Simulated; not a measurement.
**Pt(100) / 3 layers LiH / Pt(100): current against voltage**

How much leaks through the barrier in Pt(100) / 3 layers LiH / Pt(100)?

Method: plane-wave DFT, PBE+D3(BJ), PAW files; relaxation of a short slab with its lowest layers held; PAW set soft_1, in the first sound run; inputs show where later runs differ.

**1. Starting point**

The cell holds 14 atoms: 8 Pt, 3 H and 3 Li. Its edges and angles: a = 2.773 Å, b = 2.773 Å, c = 34.889 Å, α = 90.0°, β = 90.0°, γ = 90.0°. It derives from LiH and Pt. Vacuum lies along c.

Structure file:

```cif
data_structure
_symmetry_space_group_name_H-M 'P 1'
_symmetry_Int_Tables_number 1
_cell_length_a 2.7731
_cell_length_b 2.7731
_cell_length_c 34.8894
_cell_angle_alpha 90.000
_cell_angle_beta 90.000
_cell_angle_gamma 90.000
_cell_volume 268.31
loop_
_atom_site_label
_atom_site_type_symbol
_atom_site_fract_x
_atom_site_fract_y
_atom_site_fract_z
_atom_site_occupancy
Pt1 Pt 0.50000 0.50000 0.17197 1
Pt2 Pt 0.00000 0.00000 0.22818 1
Pt3 Pt 0.50000 0.50000 0.28438 1
Pt4 Pt 0.00000 0.00000 0.34058 1
H5 H 0.00000 0.00000 0.39609 1
Li6 Li 0.50000 0.50000 0.39609 1
H7 H 0.50000 0.50000 0.45701 1
Li8 Li 0.00000 0.00000 0.45701 1
H9 H 0.00000 0.00000 0.51793 1
Li10 Li 0.50000 0.50000 0.51793 1
Pt11 Pt 0.00000 0.00000 0.57343 1
Pt12 Pt 0.50000 0.50000 0.62963 1
Pt13 Pt 0.00000 0.00000 0.68584 1
Pt14 Pt 0.50000 0.50000 0.74204 1
```

**2. Relaxation of a short slab**

The distances at the junction aren't known in advance. A short slab of four layers a side finds them cheaply; its lowest layers are held. D3(BJ) dispersion is added in case the barrier binds weakly; it also acts between the metal's atoms, where it tends to overbind.

File input.yaml:

```yaml
crystal:
  lattice:
    - [2.7731313745, 0.0, 0.0]
    - [0.0, 2.7731313745, 0.0]
    - [0.0, 0.0, 34.8893572707]
  atoms:
    - { symbol: Pt, position: [0.5, 0.5, 0.1719722136] }
    - { symbol: Pt, position: [0.0, 0.0, 0.2281755992] }
    - { symbol: Pt, position: [0.5, 0.5, 0.2843789848] }
    - { symbol: Pt, position: [0.0, 0.0, 0.3405823704] }
    - { symbol: H, position: [0.0, 0.0, 0.396088285] }
    - { symbol: Li, position: [0.5, 0.5, 0.396088285] }
    - { symbol: H, position: [0.5, 0.5, 0.4570069466] }
    - { symbol: Li, position: [0.0, 0.0, 0.4570069466] }
    - { symbol: H, position: [0.0, 0.0, 0.5179256082] }
    - { symbol: Li, position: [0.5, 0.5, 0.5179256082] }
    - { symbol: Pt, position: [0.0, 0.0, 0.5734315228] }
    - { symbol: Pt, position: [0.5, 0.5, 0.6296349084] }
    - { symbol: Pt, position: [0.0, 0.0, 0.685838294] }
    - { symbol: Pt, position: [0.5, 0.5, 0.7420416796] }
kpoints:
  mp_grid: { grid: [9, 9, 1] }
hamiltonian:
  xc: pbe
  dispersion: d3bj
  pseudopotentials: { kind: paw, paw: { folder: soft_1 } }
scf:
  occupations: { method: fermi_dirac, width: 0.1 }
relax:
  f_tol: 0.03
  max_steps: 80
  constraints: [{ sites: [0, 1] }]
output:
  write_potential: true
  write_density: true
  volumetric_format: npy
```

The run is started by

```console
$ dft run input.yaml --threads 4 --pin off --max-ram 15360MiB --backend cpu --events-out ev --progress --plain --runs-dir out
```

Numbers of over 12 decimals in the logs are rounded to 6 here.

What it wrote:

```text
Warning: crystal.symmetry: narrowed to the stabiliser of the relax constraints — unitary ops 16 → 8; lowered at sites 0, 1, 12, 13 (the operations that carried what is held of a site onto what its image site leaves free; the constrained walk keeps no symmetry that its constraints do not admit)
Engine: dft, aarch64-unknown-linux-gnu
Pseudopotentials: kind: paw
Pseudopotential: Pt, paw, valence charge 18, recommended cutoff 420 eV (normal), soft_1/Pt.paw
Pseudopotential: H, paw, valence charge 1, recommended cutoff 420 eV (normal), soft_1/H.paw
Pseudopotential: Li, paw, valence charge 3, recommended cutoff 420 eV (normal), soft_1/Li.paw
Functional definition: PBE
  parameter kappa = 0.804
  parameter beta = 0.066725
  exchange = pbe_x(kappa = kappa, mu = beta*pi^2/3)
  correlation = pbe_c(beta = beta)
Crystal: 14 atoms, lattice volume = 268.308 Å³
Basis set: ecut = 420 eV, 5345 PW (Γ), exchange–correlation on 40×40×480 points (8 copies of the dense FFT grid, shifted against one another)
Bands: 94, of which v1, the nominal top of the filled ones, is band 78 counted from 1 (77 counted from 0)
Symmetry: 8 space group operations
k-points: 15 of 81
Non-local potential: Pt, projectors of the file, l = 0: 3, l = 1: 2, l = 2: 2, l = 3: 1
Non-local potential: H, projectors of the file, l = 0: 2, l = 1: 1
Non-local potential: Li, projectors of the file, l = 0: 3, l = 1: 2, l = 2: 1
PAW form: soft (Blöchl's): semilocal exchange-correlation on the pseudo side does not see the compensation charge
PAW one-centre angular grid: Pt, 590 points (default); XC on 64 Gauss nodes
PAW one-centre angular grid: H, 110 points (default); XC on 64 Gauss nodes
PAW one-centre angular grid: Li, 110 points (default); XC on 96 Gauss nodes
Initial density: superposition of atomic densities (neutral atoms: chi_scale 0, normalization atom)
Initial wavefunctions: pseudopotential atomic-orbital guess
Functional: x = pbe(κ = 0.804, μ = 0.219515), c = pbe(β = 0.066725)
SCF iter   1: F=—  HF=-100875.720792 eV  |F-HF|=—  |Δ(HF+E_count)|=         —  Δρ=9.48e-2  dr2=3.25e2  ethr=3.10e-3  ⟨swp⟩=8.5  Hψ=6151  notcnv=0  defer=15
preconditioner: auto → LDOS  [metal: Δε(μ)=0.042 eV  Ē_g=6.625 eV  σ=0.100 eV  W_gap=0.10  n_scr=70 (ndim 8)  ℏωp=21.0 eV  f_vac=0.339  D(μ)=11.81/eV (n_scr^D=106)  β→1.0]
SCF iter   2: F=—  HF=-100869.904592 eV  |F-HF|=—  |Δ(HF+E_count)|=    5.82e0  Δρ=5.83e-2  dr2=2.00e1  ethr=3.10e-3  ⟨swp⟩=3.1  Hψ=3613  notcnv=0  defer=34
SCF iter   3: F=—  HF=-100866.939499 eV  |F-HF|=—  |Δ(HF+E_count)|=    2.97e0  Δρ=2.50e-2  dr2=7.34e0  ethr=3.10e-3  ⟨swp⟩=2.8  Hψ=3034  notcnv=0  defer=46
SCF iter   4: F=—  HF=-100866.336635 eV  |F-HF|=—  |Δ(HF+E_count)|=   6.03e-1  Δρ=6.63e-3  dr2=8.54e-1  ethr=3.10e-3  ⟨swp⟩=2.1  Hψ=2289  notcnv=0  defer=50
SCF iter   5: F=—  HF=-100866.287465 eV  |F-HF|=—  |Δ(HF+E_count)|=   4.92e-2  Δρ=3.89e-3  dr2=2.18e-1  ethr=5.47e-4  ⟨swp⟩=2.0  Hψ=2116  notcnv=0  defer=58
SCF iter   6: F=—  HF=-100866.272175 eV  |F-HF|=—  |Δ(HF+E_count)|=   1.53e-2  Δρ=1.43e-3  dr2=6.26e-2  ethr=1.40e-4  ⟨swp⟩=1.9  Hψ=2001  notcnv=0  defer=58
SCF iter   7: F=—  HF=-100866.272634 eV  |F-HF|=—  |Δ(HF+E_count)|=   4.60e-4  Δρ=5.39e-4  dr2=7.38e-3  ethr=4.01e-5  ⟨swp⟩=1.4  Hψ=1562  notcnv=0  defer=55
SCF iter   8: F=—  HF=-100866.272450 eV  |F-HF|=—  |Δ(HF+E_count)|=   1.84e-4  Δρ=2.74e-4  dr2=1.11e-3  ethr=4.73e-6  ⟨swp⟩=1.9  Hψ=1629  notcnv=0  defer=55
SCF iter   9: F=—  HF=-100866.272403 eV  |F-HF|=—  |Δ(HF+E_count)|=   4.75e-5  Δρ=9.00e-5  dr2=8.70e-5  ethr=7.09e-7  ⟨swp⟩=1.7  Hψ=1625  notcnv=0  defer=55
SCF iter  10: F=-100866.272404 eV  HF=-100866.272404 eV  |F-HF|=2.73e-7  |Δ(HF+E_count)|=   1.54e-6  Δρ=2.42e-5  dr2=2.72e-6  ethr=1.44e-8  ⟨swp⟩=12.3  Hψ=12906  notcnv=0
SCF 1 converged in 10 iterations: F = -100866.272404 eV  dr2 = 2.72e-6
  Residual-converged pass: ⟨swp⟩=1.0  Hψ=1470  notcnv=0  max |occ|·‖R‖ = 7.0e-9 eV (tolerance 1.0e-8 eV)  dr2=2.72e-6  dr2_onsite=3.42e-8  max |Δocc| = 1.0e-10
  greatest PAW one-centre occupation: 1.000 electrons in one spin orbital (limit 2), on the Pt atom at site 2 (counted from 0), in its partial waves of l = 0
relax step   1: F+E_penalty+E_count = -100866.27240416 eV  Δ(F+E_penalty+E_count) = +0.000e0 eV  max|allowed force component| = 1.595e0 eV/Å  Δτ_max = 0.0000 Å  (10 SCF iters, dr2 threshold 2.25e-5 eV, accepted)
Initial density: handed on by an earlier stage of this run
Initial wavefunctions: those handed on with the density
iter 1 solved again at ethr=6.60e-4 eV; its pass at ethr=3.10e-3 eV (dr2=1.03e0 eV) is discarded
SCF iter   1: F=—  HF=-100866.696073 eV  |F-HF|=—  |Δ(HF+E_count)|=         —  Δρ=1.37e-2  dr2=9.90e-1  ethr=6.60e-4  ⟨swp⟩=1.1  Hψ=5376  notcnv=0  defer=59
preconditioner: auto → LDOS  [metal: Δε(μ)=0.007 eV  Ē_g=7.312 eV  σ=0.100 eV  W_gap=0.02  n_scr=70 (ndim 8)  ℏωp=21.0 eV  f_vac=0.339  D(μ)=12.64/eV (n_scr^D=116)  β→1.0]
SCF iter   2: F=—  HF=-100866.657783 eV  |F-HF|=—  |Δ(HF+E_count)|=   3.83e-2  Δρ=4.18e-3  dr2=1.53e-1  ethr=6.35e-4  ⟨swp⟩=2.1  Hψ=2089  notcnv=0  defer=59
SCF iter   3: F=—  HF=-100866.659061 eV  |F-HF|=—  |Δ(HF+E_count)|=   1.28e-3  Δρ=3.71e-3  dr2=9.17e-2  ethr=9.80e-5  ⟨swp⟩=2.3  Hψ=2696  notcnv=0  defer=59
SCF iter   4: F=—  HF=-100866.636526 eV  |F-HF|=—  |Δ(HF+E_count)|=   2.25e-2  Δρ=7.44e-4  dr2=7.76e-3  ethr=5.88e-5  ⟨swp⟩=2.5  Hψ=2266  notcnv=0  defer=60
SCF iter   5: F=—  HF=-100866.635743 eV  |F-HF|=—  |Δ(HF+E_count)|=   7.84e-4  Δρ=3.86e-4  dr2=2.84e-3  ethr=4.97e-6  ⟨swp⟩=2.6  Hψ=2121  notcnv=0  defer=60
SCF iter   6: F=—  HF=-100866.635690 eV  |F-HF|=—  |Δ(HF+E_count)|=   5.26e-5  Δρ=1.44e-4  dr2=4.92e-4  ethr=1.82e-6  ⟨swp⟩=1.3  Hψ=1394  notcnv=0  defer=60
SCF iter   7: F=-100866.635662 eV  HF=-100866.635685 eV  |F-HF|=2.33e-5  |Δ(HF+E_count)|=   5.52e-6  Δρ=6.30e-5  dr2=2.84e-5  ethr=6.41e-8  ⟨swp⟩=11.8  Hψ=13097  notcnv=0
SCF 2 converged in 7 iterations: F = -100866.635662 eV  dr2 = 2.84e-5
  greatest PAW one-centre occupation: 1.000 electrons in one spin orbital (limit 2), on the Pt atom at site 12 (counted from 0), in its partial waves of l = 0
relax step   2: F+E_penalty+E_count = -100866.63566157 eV  Δ(F+E_penalty+E_count) = -3.633e-1 eV  max|allowed force component| = 3.271e-1 eV/Å  Δτ_max = 0.1960 Å  (7 SCF iters, dr2 threshold 1.00e-4 eV, accepted)
SCF iter   1: F=—  HF=-100866.757660 eV  |F-HF|=—  |Δ(HF+E_count)|=         —  Δρ=1.45e-2  dr2=5.76e0  ethr=3.10e-3  ⟨swp⟩=5.0  Hψ=3944  notcnv=0  defer=43
preconditioner: auto → LDOS  [metal: Δε(μ)=0.003 eV  Ē_g=7.330 eV  σ=0.100 eV  W_gap=0.01  n_scr=70 (ndim 8)  ℏωp=21.0 eV  f_vac=0.343  D(μ)=13.08/eV (n_scr^D=116)  β→1.0]
SCF iter   2: F=—  HF=-100866.707857 eV  |F-HF|=—  |Δ(HF+E_count)|=   4.98e-2  Δρ=4.93e-3  dr2=2.12e-1  ethr=3.10e-3  ⟨swp⟩=2.0  Hψ=1739  notcnv=0  defer=61
SCF iter   3: F=—  HF=-100866.690406 eV  |F-HF|=—  |Δ(HF+E_count)|=   1.75e-2  Δρ=3.19e-3  dr2=5.48e-2  ethr=1.36e-4  ⟨swp⟩=2.2  Hψ=2363  notcnv=0  defer=63
SCF iter   4: F=—  HF=-100866.678930 eV  |F-HF|=—  |Δ(HF+E_count)|=   1.15e-2  Δρ=7.46e-4  dr2=5.27e-3  ethr=3.52e-5  ⟨swp⟩=2.2  Hψ=2378  notcnv=0  defer=64
SCF iter   5: F=—  HF=-100866.677889 eV  |F-HF|=—  |Δ(HF+E_count)|=   1.04e-3  Δρ=2.51e-4  dr2=8.11e-4  ethr=3.38e-6  ⟨swp⟩=2.6  Hψ=2259  notcnv=0  defer=64
SCF iter   6: F=—  HF=-100866.677875 eV  |F-HF|=—  |Δ(HF+E_count)|=   1.48e-5  Δρ=1.50e-4  dr2=2.25e-4  ethr=5.20e-7  ⟨swp⟩=1.5  Hψ=1402  notcnv=0  defer=64
SCF iter   7: F=—  HF=-100866.677869 eV  |F-HF|=—  |Δ(HF+E_count)|=   6.10e-6  Δρ=5.85e-5  dr2=3.09e-5  ethr=1.44e-7  ⟨swp⟩=1.8  Hψ=1488  notcnv=0  defer=64
SCF iter   8: F=-100866.677864 eV  HF=-100866.677868 eV  |F-HF|=4.54e-6  |Δ(HF+E_count)|=   2.38e-7  Δρ=2.38e-5  dr2=5.61e-6  ethr=4.29e-9  ⟨swp⟩=11.9  Hψ=12549  notcnv=0
SCF 3 converged in 8 iterations: F = -100866.677864 eV  dr2 = 5.61e-6
  Residual-converged pass: ⟨swp⟩=1.1  Hψ=1471  notcnv=0  max |occ|·‖R‖ = 7.0e-9 eV (tolerance 1.0e-8 eV)  dr2=5.61e-6  dr2_onsite=6.20e-8  max |Δocc| = 5.5e-11
  greatest PAW one-centre occupation: 1.000 electrons in one spin orbital (limit 2), on the Pt atom at site 10 (counted from 0), in its partial waves of l = 0
relax step   3: F+E_penalty+E_count = -100866.67786377 eV  Δ(F+E_penalty+E_count) = -4.220e-2 eV  max|allowed force component| = 3.643e-1 eV/Å  Δτ_max = 0.1931 Å  (8 SCF iters, dr2 threshold 6.69e-6 eV, accepted)
[...]
relax step   4: F+E_penalty+E_count = -100866.71970578 eV  Δ(F+E_penalty+E_count) = -4.184e-2 eV  max|allowed force component| = 6.913e-2 eV/Å  Δτ_max = 0.1948 Å  (9 SCF iters, dr2 threshold 8.30e-6 eV, accepted)
[...]
relax step   5: F+E_penalty+E_count = -100866.73911825 eV  Δ(F+E_penalty+E_count) = -1.941e-2 eV  max|allowed force component| = 4.464e-2 eV/Å  Δτ_max = 0.1944 Å  (11 SCF iters, accepted)
[...]
relax step   6: F+E_penalty+E_count = -100866.74086456 eV  Δ(F+E_penalty+E_count) = -1.746e-3 eV  max|allowed force component| = 7.903e-2 eV/Å  Δτ_max = 0.1153 Å  (11 SCF iters, accepted)
[...]
relax step   7: F+E_penalty+E_count = -100866.74213449 eV  Δ(F+E_penalty+E_count) = -1.270e-3 eV  max|allowed force component| = 1.772e-2 eV/Å  Δτ_max = 0.0275 Å  (7 SCF iters, dr2 threshold 2.60e-6 eV, accepted)
iter 1 solved again at ethr=3.77e-10 eV; its pass at ethr=3.10e-3 eV (dr2=5.88e-7 eV) is discarded
SCF iter   1: F=—  HF=-100866.742103 eV  |F-HF|=—  |Δ(HF+E_count)|=         —  Δρ=7.85e-6  dr2=5.84e-7  ethr=3.77e-10  ⟨swp⟩=1.1  Hψ=3393  notcnv=0  defer=60
preconditioner: auto → LDOS  [metal: Δε(μ)=0.000 eV  Ē_g=7.399 eV  σ=0.100 eV  W_gap=0.00  n_scr=70 (ndim 8)  ℏωp=21.0 eV  f_vac=0.357  D(μ)=13.53/eV (n_scr^D=124)  β→1.0]
SCF iter   2: F=—  HF=-100866.742135 eV  |F-HF|=—  |Δ(HF+E_count)|=   3.20e-5  Δρ=4.09e-6  dr2=2.80e-7  ethr=3.75e-10  ⟨swp⟩=2.0  Hψ=2109  notcnv=0  defer=60
SCF iter   3: F=-100866.742135 eV  HF=-100866.742135 eV  |F-HF|=4.18e-8  |Δ(HF+E_count)|=   7.79e-9  Δρ=3.71e-6  dr2=7.79e-8  ethr=6.41e-11  ⟨swp⟩=8.7  Hψ=10517  notcnv=0
SCF 8 converged in 3 iterations: F = -100866.742135 eV  dr2 = 7.79e-8
relax step   8: F+E_penalty+E_count = -100866.74213483 eV  Δ(F+E_penalty+E_count) = -3.411e-7 eV  max|allowed force component| = 1.763e-2 eV/Å  Δτ_max = 0.0000 Å  (3 SCF iters, accepted)
NSCF: frozen V_eff on 15 k-points
the band table was solved once a step of the walk had ended and its energy, with any forces and stress, was formed, with the checks that follow a solve (7061 applications of the Hamiltonian). They found nothing against the state; the energy, forces and stress were not computed again (output.eigenvalues in the input reference)
WARN: The output density's exchange-correlation potential varies sharply where the density is thin. Do not read a vacuum level from v_tot or v_xc, or from such a field of the output density. On a cell that repeats whose density bears no net charge and no dipole along the vacuum's axis use v_es (v_loc + v_h of the components); under efield.dipole_correction with no amplitude use v_es + v_field, which holds any externa [...]
SCF converged after 3 iterations
Free energy (F): -100866.742135 eV
Harris-Foulkes:  -100866.742135 eV  (|F-HF|=4.18e-8)
Internal energy: -100866.319659 eV  (E = F + TS)
E sigma→0 (E₀):  -100866.530897 eV
Entropy (-TS):   -0.422475 eV (-30.177 meV/atom)
Fermi energy:    8.850707 eV
--- Per-component energies (eV) ---
  E_band       = -3294.254883
  E_kinetic    = 4869.163662
  E_local      = -213437.984315  (includes V_loc(G=0)·N_el)
  E_nonlocal   = 1574.617727
  E_hartree    = 104268.606336
  E_xc         = -1912.895054
  E_vxc        = -2241.007532  (∫ρ·V_xc dr)
  E_paw        = -75945.658515  (= ΣΔE_a)
  E_vpaw       = -2596.281135  (= ΣTr[D̂ρ^β])
  E_aug_tail   = 0.007185  (compensation charges beyond the density's cutoff)
  E_ewald      = 79724.116323
  E_disp       = -6.293007  (pairwise vdW)
  E_smearing   = -0.422475  (= −TS)
  E_closure    = 0.000000  (closes the sum)
  Σ components = -100866.742135   (vs F -100866.742135, Δ=0.00e0)
--- Forces (eV/Å), atoms counted from 1 ---
  atom   1  Pt    -0.00000000     0.00000000     0.12613592
  atom   2  Pt     0.00000000     0.00000000    -0.13382087
  atom   3  Pt    -0.00000000     0.00000000    -0.00656870
  atom   4  Pt     0.00000000     0.00000000     0.01549192
  atom   5  H     -0.00000000     0.00000000    -0.01763272
  atom   6  Li    -0.00000000     0.00000000     0.00681639
  atom   7  H     -0.00000000     0.00000000     0.01734602
  atom   8  Li     0.00000000     0.00000000    -0.00553812
  atom   9  H     -0.00000000     0.00000000    -0.00251857
  atom  10  Li     0.00000000     0.00000000     0.00162549
  atom  11  Pt    -0.00000000     0.00000000    -0.00198296
  atom  12  Pt     0.00000000     0.00000000    -0.00237922
  atom  13  Pt    -0.00000000     0.00000000     0.00260355
  atom  14  Pt     0.00000000     0.00000000     0.00043984
  max |Σ_I F_I| component: 1.79e-5 eV/Å
--- Band table (eV; the first three rows and the last of 15) ---
  k-point 0: bands = [... 74 lower, 7.9767, 7.9925, 8.4589, 8.4690, 8.9369, 8.9460, 8.9589, 8.9589, ... 12 higher]
  k-point 1: bands = [... 74 lower, 8.1014, 8.1035, 8.1952, 8.2171, 8.5103, 8.7576, 8.7628, 8.8349, ... 12 higher]
  k-point 2: bands = [... 74 lower, 7.7334, 7.8413, 7.9944, 8.0094, 8.6733, 8.6740, 9.0230, 9.0257, ... 12 higher]
  k-point 14: bands = [... 74 lower, 9.3673, 9.4070, 9.6005, 9.6219, 10.3530, 10.6793, 10.7587, 11.4745, ... 12 higher]
--- Relaxed structure (8 steps of the walk, 8 accepted, 0 SCFs on fresh bases) ---
  F+E_penalty+E_count = -100866.74213483 eV   max|allowed force component| = 1.763e-2 eV/Å
  atoms:
    - { symbol: Pt, position: [0.500000, 0.500000, 0.171972] }
    - { symbol: Pt, position: [0.0, 0.0, 0.228176] }
    - { symbol: Pt, position: [0.500000, 0.500000, 0.284862] }
    - { symbol: Pt, position: [0, 0.0, 0.343603] }
    - { symbol: H, position: [0, 0.0, 0.391887] }
    - { symbol: Li, position: [0.500000, 0.500000, 0.390819] }
    - { symbol: H, position: [0.500000, 0.500000, 0.447698] }
    - { symbol: Li, position: [0, 0.0, 0.447872] }
    - { symbol: H, position: [0, 0.0, 0.503954] }
    - { symbol: Li, position: [0.500000, 0.500000, 0.504908] }
    - { symbol: Pt, position: [0, 0.0, 0.552217] }
    - { symbol: Pt, position: [0.500000, 0.500000, 0.611009] }
    - { symbol: Pt, position: [0, 0.0, 0.667729] }
    - { symbol: Pt, position: [0.500000, 0.500000, 0.723434] }
```

Wall time 1.7 min (4 threads of Arm Neoverse V1, shared host); peak memory 0.94 GiB.

Step by step:

| step | energy less that of the first step (eV) | largest force component (eV/Å) |
| --- | --- | --- |
| 1 | 0.0000 | 1.5947 |
| 2 | -0.3633 | 0.3271 |
| 3 | -0.4055 | 0.3643 |
| 4 | -0.4473 | 0.0691 |
| 5 | -0.4667 | 0.0446 |
| 6 | -0.4685 | 0.0790 |
| 7 | -0.4697 | 0.0177 |
| 8 | -0.4697 | 0.0176 |

The atoms that moved most (Å):

| atom | dx | dy | dz | length |
| --- | --- | --- | --- | --- |
| Pt11 | 0.000 | 0.000 | -0.740 | 0.740 |
| Pt12 | 0.000 | 0.000 | -0.650 | 0.650 |
| Pt14 | 0.000 | 0.000 | -0.649 | 0.649 |
| Pt13 | 0.000 | 0.000 | -0.632 | 0.632 |
| H9 | 0.000 | 0.000 | -0.487 | 0.487 |
| Li10 | 0.000 | 0.000 | -0.454 | 0.454 |
| H7 | 0.000 | 0.000 | -0.325 | 0.325 |
| Li8 | 0.000 | 0.000 | -0.319 | 0.319 |

Numbers from this step:

```yaml
free_energy: -100866.7421 eV
energy_at_zero_smearing: -100866.5309 eV
fermi_energy: 8.851 eV
```

The largest force component on a free atom ends at 0.018 eV/Å, under the tolerance of 0.03, after 8 steps.

(Part 1 of 2 ends here.)

[Logs are printed without paths, hosts, clocks, repeated set-up lines and the standing remarks that a program may print on its own settings, such as how far it seeks lower states.]

[Hosts, paths, dates, database ids (printed as entryN), source tags and the programs' standing remarks are cut or masked in the printed files.]
